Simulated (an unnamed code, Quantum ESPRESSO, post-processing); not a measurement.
# Charging Ag(111), 5 layers, part 3 of 5

How does the Fermi level of Ag(111), 5 layers move as charge is added against a counter-electrode?

Quantum ESPRESSO 7.5; plane-wave DFT, PBE, GBRV ultrasoft pseudopotentials; geometry by the unnamed code with PAW datasets.

So far. Step 3 (SCF with pw.x: charge -0.0217 e): Gauss's law asks for a slope of 180.95 q/A = -0.542 eV/Å in the gap; the run gives -0.540. Step 4 (Self-consistent run: charge -0.0109 e): The electrode's potential over the Fermi level goes from 2.237 to 3.362 eV, the far face's from 4.477 to 4.480 eV.

### 5. Self-consistent run

Input file q2.in:

```
&control
  prefix = 'q2'
  outdir = './out'
  pseudo_dir = './pseudo'
  calculation = 'scf'
  tprnfor = .true.
/
&system
  ibrav = 0
  nat = 5
  ntyp = 1
  ecutwfc = 40
  ecutrho = 200
  occupations = 'smearing'
  smearing = 'mv'
  degauss = 0.02
  assume_isolated = 'esm'
  esm_bc = 'bc3'
  tot_charge = 0.0
/
&electrons
  conv_thr = 1e-08
  mixing_beta = 0.4
  electron_maxstep = 120
  mixing_mode = 'local-TF'
  startingpot = 'file'
/
ATOMIC_SPECIES
  Ag  107.8682  ag_pbe_v1.4.uspp.F.UPF
CELL_PARAMETERS angstrom
  2.89206673507891 0.00000000002887 0.00000000000000
  1.44603336751446 2.50460326203269 0.00000000000000
  0.00000000000000 0.00000000000000 24.44545040390000
ATOMIC_POSITIONS crystal
  Ag  0.666666666667 0.666666666667 -0.134044839092
  Ag  0.000000000000 0.000000000000 -0.037447617092
  Ag  0.333333333333 0.333333333333 0.059149605008
  Ag  0.666666666667 0.666666666667 0.157402404860
  Ag  -0.000000000000 -0.000000000000 0.256767061446
K_POINTS automatic
  12 12 1 0 0 0
```

The run is started by

```sh
cp -r out/q1.save out/q2.save
OMP_NUM_THREADS=1 mpirun -n 4 pw.x -nk 4 -in q2.in > q2.out
```

The log of the run:

```text
[banner, memory and clock lines left out]
Program PWSCF v.7.5 starts
[...]
Message from routine setup:
[...]
number of electrons       =        95.00
     number of Kohn-Sham states=           58
     kinetic-energy cutoff     =      40.0000  Ry
     charge density cutoff     =     200.0000  Ry
[...]
number of k points=    19  Marzari-Vanderbilt smearing, width (Ry)=  0.0200
[...]
Dense  grid:    57195 G-vectors     FFT dimensions: (  25,  25, 216)
[...]
The initial density is read from file :
[...]
negative rho (up, down):  1.914E-03 0.000E+00
     Starting wfcs are   65 randomized atomic wfcs
[...]
negative rho (up, down):  1.942E-03 0.000E+00
[...]
estimated scf accuracy    <       0.45249521 Ry
[...]
negative rho (up, down):  2.556E-03 0.000E+00
[...]
estimated scf accuracy    <       0.24774849 Ry
[...]
negative rho (up, down):  1.600E-03 0.000E+00
[...]
estimated scf accuracy    <       0.02758599 Ry
[...]
negative rho (up, down):  9.178E-04 0.000E+00
[...]
estimated scf accuracy    <       0.00504101 Ry
[...]
negative rho (up, down):  8.336E-04 0.000E+00
[...]
estimated scf accuracy    <       0.00547204 Ry
[...]
negative rho (up, down):  8.632E-04 0.000E+00
[...]
estimated scf accuracy    <       0.00077203 Ry
[...]
negative rho (up, down):  8.918E-04 0.000E+00
[...]
estimated scf accuracy    <       0.00082819 Ry
[...]
negative rho (up, down):  1.085E-03 0.000E+00
[...]
estimated scf accuracy    <       0.00011327 Ry
[...]
negative rho (up, down):  1.086E-03 0.000E+00
[...]
estimated scf accuracy    <       0.00003831 Ry
[...]
negative rho (up, down):  1.406E-03 0.000E+00
[...]
estimated scf accuracy    <       0.00003791 Ry
[...]
negative rho (up, down):  1.621E-03 0.000E+00
[...]
estimated scf accuracy    <       0.00014687 Ry
[...]
negative rho (up, down):  1.757E-03 0.000E+00
[...]
estimated scf accuracy    <       0.00007221 Ry
[...]
negative rho (up, down):  1.909E-03 0.000E+00
[...]
estimated scf accuracy    <       0.00000585 Ry
[...]
negative rho (up, down):  1.889E-03 0.000E+00
[...]
estimated scf accuracy    <       0.00000410 Ry
[...]
negative rho (up, down):  1.952E-03 0.000E+00
[...]
estimated scf accuracy    <       0.00000270 Ry
[...]
negative rho (up, down):  1.963E-03 0.000E+00
[...]
estimated scf accuracy    <       0.00000295 Ry
[...]
negative rho (up, down):  1.965E-03 0.000E+00
[...]
estimated scf accuracy    <       0.00000025 Ry
[...]
negative rho (up, down):  1.950E-03 0.000E+00
[...]
estimated scf accuracy    <       0.00000015 Ry
[...]
negative rho (up, down):  1.946E-03 0.000E+00
[...]
estimated scf accuracy    <       0.00000017 Ry
[...]
negative rho (up, down):  1.968E-03 0.000E+00
[...]
estimated scf accuracy    <       0.00000008 Ry
[...]
negative rho (up, down):  1.970E-03 0.000E+00
[...]
estimated scf accuracy    <       0.00000001 Ry
[...]
negative rho (up, down):  1.970E-03 0.000E+00
[...]
the Fermi energy is    -4.5224 ev
!    total energy              =   -1478.05517654 Ry
     estimated scf accuracy    <          5.8E-09 Ry
     smearing contrib. (-TS)   =       0.00001294 Ry
     internal energy E=F+TS    =   -1478.05518949 Ry
[...]
one-electron contribution = -146263.69039623 Ry
     hartree contribution      =   73104.68647802 Ry
     xc contribution           =    -144.85554143 Ry
     ewald contribution        =   71825.80427015 Ry
     convergence has been achieved in  22 iterations
     negative rho (up, down):  1.970E-03 0.000E+00
[...]
Total force =     0.008429     Total SCF correction =     0.000683
[...]
```

Numbers from this step:

* Fermi energy: -4.522 eV
* vacuum line at the lower end of the cell, over the Fermi level: 4.486 eV
* slope of the potential above: 3.42e-4 eV/Å
* vacuum line at the upper end of the cell, over the Fermi level: 4.522 eV

The run needed 22 iterations to bring the estimated error under 1e-08 Ry.

The electrode's potential over the Fermi level goes from 3.362 to 4.522 eV, the far face's from 4.480 to 4.486 eV.

### 6. Self-consistent run: charge 0.0109 e

q3.in is the input of step 5 with these lines changed:

```diff
@@ -1,3 +1,3 @@
 &control
-  prefix = 'q2'
+  prefix = 'q3'
   outdir = './out'
@@ -18,3 +18,3 @@
   esm_bc = 'bc3'
-  tot_charge = 0.0
+  tot_charge = 0.0109
 /
```

The run is started by

```sh
cp -r out/q2.save out/q3.save
OMP_NUM_THREADS=1 mpirun -n 4 pw.x -nk 4 -in q3.in > q3.out
```

The log of the run:

```text
[banner, memory and clock lines left out]
Program PWSCF v.7.5 starts
[...]
Message from routine setup:
[...]
number of electrons       =        94.99
     number of Kohn-Sham states=           57
     kinetic-energy cutoff     =      40.0000  Ry
     charge density cutoff     =     200.0000  Ry
[...]
number of k points=    19  Marzari-Vanderbilt smearing, width (Ry)=  0.0200
[...]
Dense  grid:    57195 G-vectors     FFT dimensions: (  25,  25, 216)
[...]
The initial density is read from file :
[...]
negative rho (up, down):  1.969E-03 0.000E+00
     Starting wfcs are   65 randomized atomic wfcs
[...]
negative rho (up, down):  1.970E-03 0.000E+00
[...]
estimated scf accuracy    <       0.44258836 Ry
[...]
negative rho (up, down):  2.605E-03 0.000E+00
[...]
estimated scf accuracy    <       0.24563432 Ry
[...]
negative rho (up, down):  1.633E-03 0.000E+00
[...]
estimated scf accuracy    <       0.02743350 Ry
[...]
negative rho (up, down):  9.802E-04 0.000E+00
[...]
estimated scf accuracy    <       0.00504836 Ry
[...]
negative rho (up, down):  8.827E-04 0.000E+00
[...]
estimated scf accuracy    <       0.00538912 Ry
[...]
negative rho (up, down):  9.068E-04 0.000E+00
[...]
estimated scf accuracy    <       0.00079712 Ry
[...]
negative rho (up, down):  9.268E-04 0.000E+00
[...]
estimated scf accuracy    <       0.00069292 Ry
[...]
negative rho (up, down):  1.124E-03 0.000E+00
[...]
estimated scf accuracy    <       0.00016427 Ry
[...]
negative rho (up, down):  1.125E-03 0.000E+00
[...]
estimated scf accuracy    <       0.00003197 Ry
[...]
negative rho (up, down):  1.130E-03 0.000E+00
[...]
estimated scf accuracy    <       0.00003168 Ry
[...]
negative rho (up, down):  1.717E-03 0.000E+00
[...]
estimated scf accuracy    <       0.00006597 Ry
[...]
negative rho (up, down):  1.714E-03 0.000E+00
[...]
estimated scf accuracy    <       0.00013328 Ry
[...]
negative rho (up, down):  1.800E-03 0.000E+00
[...]
estimated scf accuracy    <       0.00011248 Ry
[...]
negative rho (up, down):  1.851E-03 0.000E+00
[...]
estimated scf accuracy    <       0.00000658 Ry
[...]
negative rho (up, down):  1.837E-03 0.000E+00
[...]
estimated scf accuracy    <       0.00000760 Ry
[...]
negative rho (up, down):  1.876E-03 0.000E+00
[...]
estimated scf accuracy    <       0.00000408 Ry
[...]
negative rho (up, down):  2.007E-03 0.000E+00
[...]
estimated scf accuracy    <       0.00000731 Ry
[...]
negative rho (up, down):  2.014E-03 0.000E+00
[...]
estimated scf accuracy    <       0.00000033 Ry
[...]
negative rho (up, down):  2.005E-03 0.000E+00
[...]
estimated scf accuracy    <       0.00000032 Ry
[...]
negative rho (up, down):  1.998E-03 0.000E+00
[...]
estimated scf accuracy    <       0.00000029 Ry
[...]
negative rho (up, down):  2.003E-03 0.000E+00
[...]
estimated scf accuracy    <       0.00000030 Ry
[...]
negative rho (up, down):  1.997E-03 0.000E+00
[...]
estimated scf accuracy    <       0.00000018 Ry
[...]
negative rho (up, down):  2.011E-03 0.000E+00
[...]
estimated scf accuracy    <       0.00000009 Ry
[...]
negative rho (up, down):  2.009E-03 0.000E+00
[...]
estimated scf accuracy    <       0.00000002 Ry
[...]
negative rho (up, down):  2.009E-03 0.000E+00
[...]
estimated scf accuracy    <       0.00000001 Ry
[...]
negative rho (up, down):  2.016E-03 0.000E+00
[...]
the Fermi energy is    -5.7047 ev
!    total energy              =   -1478.05096185 Ry
     estimated scf accuracy    <          4.3E-09 Ry
     smearing contrib. (-TS)   =       0.00004240 Ry
     internal energy E=F+TS    =   -1478.05100425 Ry
[...]
one-electron contribution = -146255.43506216 Ry
     hartree contribution      =   73096.43151436 Ry
     xc contribution           =    -144.85172660 Ry
     ewald contribution        =   71825.80427015 Ry
     convergence has been achieved in  26 iterations
     negative rho (up, down):  2.016E-03 0.000E+00
[...]
Total force =     0.008423     Total SCF correction =     0.000685
[...]
```

Read from the output:

```
Fermi energy                                                   : -5.705 eV
vacuum line at the lower end of the cell, over the Fermi level : 4.491 eV
slope of the potential above                                   : 0.2719 eV/Å
vacuum line at the upper end of the cell, over the Fermi level : 5.704 eV
```

The electrode's potential over the Fermi level goes from 4.522 to 5.704 eV, the far face's from 4.486 to 4.491 eV.

### 7. Self-consistent run: charge 0.0217 e

q4.in is the input of step 6 with these lines changed:

```diff
@@ -1,3 +1,3 @@
 &control
-  prefix = 'q3'
+  prefix = 'q4'
   outdir = './out'
@@ -18,3 +18,3 @@
   esm_bc = 'bc3'
-  tot_charge = 0.0109
+  tot_charge = 0.0217
 /
```

The run is started by

```sh
cp -r out/q3.save out/q4.save
OMP_NUM_THREADS=1 mpirun -n 4 pw.x -nk 4 -in q4.in > q4.out
```

The log of the run:

```text
[banner, memory and clock lines left out]
Program PWSCF v.7.5 starts
[...]
Message from routine setup:
[...]
number of electrons       =        94.98
     number of Kohn-Sham states=           57
     kinetic-energy cutoff     =      40.0000  Ry
     charge density cutoff     =     200.0000  Ry
[...]
number of k points=    19  Marzari-Vanderbilt smearing, width (Ry)=  0.0200
[...]
Dense  grid:    57195 G-vectors     FFT dimensions: (  25,  25, 216)
[...]
The initial density is read from file :
[...]
negative rho (up, down):  2.015E-03 0.000E+00
     Starting wfcs are   65 randomized atomic wfcs
[...]
negative rho (up, down):  1.985E-03 0.000E+00
[...]
estimated scf accuracy    <       0.42754108 Ry
[...]
negative rho (up, down):  2.600E-03 0.000E+00
[...]
estimated scf accuracy    <       0.23866919 Ry
[...]
negative rho (up, down):  1.651E-03 0.000E+00
[...]
estimated scf accuracy    <       0.02582386 Ry
[...]
negative rho (up, down):  1.027E-03 0.000E+00
[...]
estimated scf accuracy    <       0.00497419 Ry
[...]
negative rho (up, down):  9.242E-04 0.000E+00
[...]
estimated scf accuracy    <       0.00501603 Ry
[...]
negative rho (up, down):  9.602E-04 0.000E+00
[...]
estimated scf accuracy    <       0.00082103 Ry
[...]
negative rho (up, down):  9.773E-04 0.000E+00
[...]
estimated scf accuracy    <       0.00070112 Ry
[...]
negative rho (up, down):  1.154E-03 0.000E+00
[...]
estimated scf accuracy    <       0.00012811 Ry
[...]
negative rho (up, down):  1.151E-03 0.000E+00
[...]
estimated scf accuracy    <       0.00002796 Ry
[...]
negative rho (up, down):  1.440E-03 0.000E+00
[...]
estimated scf accuracy    <       0.00003085 Ry
[...]
negative rho (up, down):  1.750E-03 0.000E+00
[...]
estimated scf accuracy    <       0.00001923 Ry
[...]
negative rho (up, down):  1.762E-03 0.000E+00
[...]
estimated scf accuracy    <       0.00003692 Ry
[...]
negative rho (up, down):  1.989E-03 0.000E+00
[...]
estimated scf accuracy    <       0.00002000 Ry
[...]
negative rho (up, down):  2.011E-03 0.000E+00
[...]
estimated scf accuracy    <       0.00000097 Ry
[...]
negative rho (up, down):  1.992E-03 0.000E+00
[...]
estimated scf accuracy    <       0.00000117 Ry
[...]
negative rho (up, down):  2.014E-03 0.000E+00
[...]
estimated scf accuracy    <       0.00000063 Ry
[...]
negative rho (up, down):  2.022E-03 0.000E+00
[...]
estimated scf accuracy    <       0.00000169 Ry
[...]
negative rho (up, down):  2.052E-03 0.000E+00
[...]
estimated scf accuracy    <       0.00000077 Ry
[...]
negative rho (up, down):  2.049E-03 0.000E+00
[...]
estimated scf accuracy    <       0.00000012 Ry
[...]
negative rho (up, down):  2.048E-03 0.000E+00
[...]
estimated scf accuracy    <       0.00000003 Ry
[...]
negative rho (up, down):  2.054E-03 0.000E+00
[...]
the Fermi energy is    -6.8934 ev
!    total energy              =   -1478.04590271 Ry
     estimated scf accuracy    <          5.3E-09 Ry
     smearing contrib. (-TS)   =       0.00006570 Ry
     internal energy E=F+TS    =   -1478.04596842 Ry
[...]
one-electron contribution = -146247.13907853 Ry
     hartree contribution      =   73088.13666261 Ry
     xc contribution           =    -144.84782265 Ry
     ewald contribution        =   71825.80427015 Ry
     convergence has been achieved in  21 iterations
     negative rho (up, down):  2.054E-03 0.000E+00
[...]
Total force =     0.008450     Total SCF correction =     0.000836
[...]
```

Read from the output:

- Fermi energy: -6.893 eV
- vacuum line at the lower end of the cell, over the Fermi level: 4.492 eV
- slope of the potential above: 0.5409 eV/Å
- vacuum line at the upper end of the cell, over the Fermi level: 6.893 eV

The electrode's potential over the Fermi level goes from 5.704 to 6.893 eV, the far face's from 4.491 to 4.492 eV.

### 8. SCF with pw.x: charge 0.0435 e

q5.in is the input of step 7 with these lines changed:

```diff
@@ -1,3 +1,3 @@
 &control
-  prefix = 'q4'
+  prefix = 'q5'
   outdir = './out'
@@ -18,3 +18,3 @@
   esm_bc = 'bc3'
-  tot_charge = 0.0217
+  tot_charge = 0.0435
 /
```

The run is started by

```sh
cp -r out/q4.save out/q5.save
OMP_NUM_THREADS=1 mpirun -n 4 pw.x -nk 4 -in q5.in > q5.out
```

The log of the run:

```text
[banner, memory and clock lines left out]
Program PWSCF v.7.5 starts
[...]
Message from routine setup:
[...]
number of electrons       =        94.96
     number of Kohn-Sham states=           57
     kinetic-energy cutoff     =      40.0000  Ry
     charge density cutoff     =     200.0000  Ry
[...]
number of k points=    19  Marzari-Vanderbilt smearing, width (Ry)=  0.0200
[...]
Dense  grid:    57195 G-vectors     FFT dimensions: (  25,  25, 216)
[...]
The initial density is read from file :
[...]
negative rho (up, down):  2.054E-03 0.000E+00
     Starting wfcs are   65 randomized atomic wfcs
[...]
negative rho (up, down):  2.552E-03 0.000E+00
[...]
estimated scf accuracy    <       1.30388316 Ry
[...]
negative rho (up, down):  5.964E-03 0.000E+00
[...]
estimated scf accuracy    <       0.80579064 Ry
[...]
negative rho (up, down):  3.022E-03 0.000E+00
[...]
estimated scf accuracy    <       0.07677249 Ry
[...]
negative rho (up, down):  8.342E-04 0.000E+00
[...]
estimated scf accuracy    <       0.01637213 Ry
[...]
negative rho (up, down):  4.806E-04 0.000E+00
[...]
estimated scf accuracy    <       0.00568144 Ry
[...]
negative rho (up, down):  6.461E-04 0.000E+00
[...]
estimated scf accuracy    <       0.00282740 Ry
[...]
negative rho (up, down):  4.531E-04 0.000E+00
[...]
estimated scf accuracy    <       0.00139326 Ry
[...]
negative rho (up, down):  5.534E-04 0.000E+00
[...]
estimated scf accuracy    <       0.00010334 Ry
[...]
negative rho (up, down):  5.526E-04 0.000E+00
[...]
estimated scf accuracy    <       0.00034630 Ry
[...]
negative rho (up, down):  1.307E-03 0.000E+00
[...]
estimated scf accuracy    <       0.00036141 Ry
[...]
negative rho (up, down):  1.332E-03 0.000E+00
[...]
estimated scf accuracy    <       0.00014831 Ry
[...]
negative rho (up, down):  1.855E-03 0.000E+00
[...]
estimated scf accuracy    <       0.00010805 Ry
[...]
negative rho (up, down):  1.925E-03 0.000E+00
[...]
estimated scf accuracy    <       0.00001817 Ry
[...]
negative rho (up, down):  2.067E-03 0.000E+00
[...]
estimated scf accuracy    <       0.00000378 Ry
[...]
negative rho (up, down):  2.081E-03 0.000E+00
[...]
estimated scf accuracy    <       0.00000059 Ry
[...]
negative rho (up, down):  2.074E-03 0.000E+00
[...]
estimated scf accuracy    <       0.00000066 Ry
[...]
negative rho (up, down):  2.109E-03 0.000E+00
[...]
estimated scf accuracy    <       0.00000013 Ry
[...]
negative rho (up, down):  2.110E-03 0.000E+00
[...]
estimated scf accuracy    <       0.00000004 Ry
[...]
negative rho (up, down):  2.112E-03 0.000E+00
[...]
estimated scf accuracy    <       0.00000003 Ry
[...]
negative rho (up, down):  2.119E-03 0.000E+00
[...]
the Fermi energy is    -9.3323 ev
!    total energy              =   -1478.03286174 Ry
     estimated scf accuracy    <          1.4E-09 Ry
     smearing contrib. (-TS)   =       0.00008884 Ry
     internal energy E=F+TS    =   -1478.03295057 Ry
[...]
one-electron contribution = -146230.13477898 Ry
     hartree contribution      =   73071.13709874 Ry
     xc contribution           =    -144.83954048 Ry
     ewald contribution        =   71825.80427015 Ry
     convergence has been achieved in  20 iterations
     negative rho (up, down):  2.119E-03 0.000E+00
[...]
Total force =     0.008518     Total SCF correction =     0.000138
[...]
```

Read from the output:

```
Fermi energy                                                   : -9.332 eV
vacuum line at the lower end of the cell, over the Fermi level : 4.506 eV
slope of the potential above                                   : 1.084 eV/Å
vacuum line at the upper end of the cell, over the Fermi level : 9.331 eV
```

The electrode's potential over the Fermi level goes from 6.893 to 9.331 eV, the far face's from 4.492 to 4.506 eV.

Gauss's law asks for a slope of 180.95 q/A = 1.087 eV/Å in the gap; the run gives 1.084.

Each curve counts from the Fermi level of its own run.

The potential energy (potential at -0.0217 e) oscillates, so the rows of the table below give means over windows of 2.43 Å about each position, cut where the curve ends. Its maxima inside the range that stand out by 2 % of the span (Å: eV): -2.1: 0.705, 0.2: 0.802, 2.6: 1.02, 5.1: 1.10, 8.5: 4.03. Its minima: -3.3: -22.6, -0.9: -22.8, 1.5: -22.6, 3.9: -22.8, 6.2: -22.4.

The runs together. Table of potential energy by z; means over each step:

| z (Å) | potential at -0.0217 e (eV) | potential at -0.0109 e (eV) | potential at 0 e (eV) | potential at 0.0109 e (eV) | potential at 0.0217 e (eV) | potential at 0.0435 e (eV) |
| --- | --- | --- | --- | --- | --- | --- |
| -11.01 | 4.48 | 4.48 | 4.49 | 4.49 | 4.49 | 4.51 |
| -8.58 | 4.48 | 4.48 | 4.49 | 4.49 | 4.49 | 4.51 |
| -6.15 | 4.37 | 4.37 | 4.38 | 4.38 | 4.38 | 4.40 |
| -3.72 | -7.71 | -7.71 | -7.70 | -7.70 | -7.70 | -7.70 |
| -1.29 | -8.69 | -8.68 | -8.68 | -8.68 | -8.68 | -8.68 |
| 1.14 | -8.54 | -8.53 | -8.53 | -8.53 | -8.53 | -8.53 |
| 3.57 | -8.55 | -8.55 | -8.55 | -8.56 | -8.56 | -8.56 |
| 6.00 | -8.36 | -8.36 | -8.37 | -8.37 | -8.36 | -8.36 |
| 8.43 | 3.51 | 3.68 | 3.87 | 4.06 | 4.27 | 4.72 |
| 10.86 | 2.97 | 3.73 | 4.52 | 5.33 | 6.16 | 7.86 |

### 9. Potential against charge, and the capacitance

This step gave:

| Item | Value |
| --- | --- |
| mean capacitance (straight-line fit) | 2.031 μF/cm² |
| effective gap ε₀/C | 4.359 Å |

Table of electrode's potential less the Fermi level by charge of the slab:

| charge of the slab (1e13 e/cm²) | electrode's potential less the Fermi level (eV) |
| --- | --- |
| -3.00 | 2.24 |
| -1.50 | 3.36 |
| 0.00 | 4.52 |
| 1.50 | 5.70 |
| 3.00 | 6.89 |
| 6.01 | 9.33 |

The differential capacitance by charge of the slab:

| charge of the slab (1e13 e/cm²) | differential capacitance (μF/cm²) |
| --- | --- |
| -2.25 | 2.12 |
| -0.75 | 2.08 |
| 0.75 | 2.04 |
| 2.25 | 2.01 |
| 4.50 | 1.98 |

[end of part 3 of 5]

[Logs are printed without paths, hosts, clocks, repeated set-up lines and the standing remarks that a program may print on its own settings, such as how far it seeks lower states.]

[Hosts, paths, dates, database ids (printed as entryN), source tags and the programs' standing remarks are cut or masked in the printed files.]

[Maps of the electrostatic potential energy from the unnamed code leave out the sawtooth potential of an applied field or a dipole correction, so their vacuum need not be flat; planar profiles and work functions include it.]
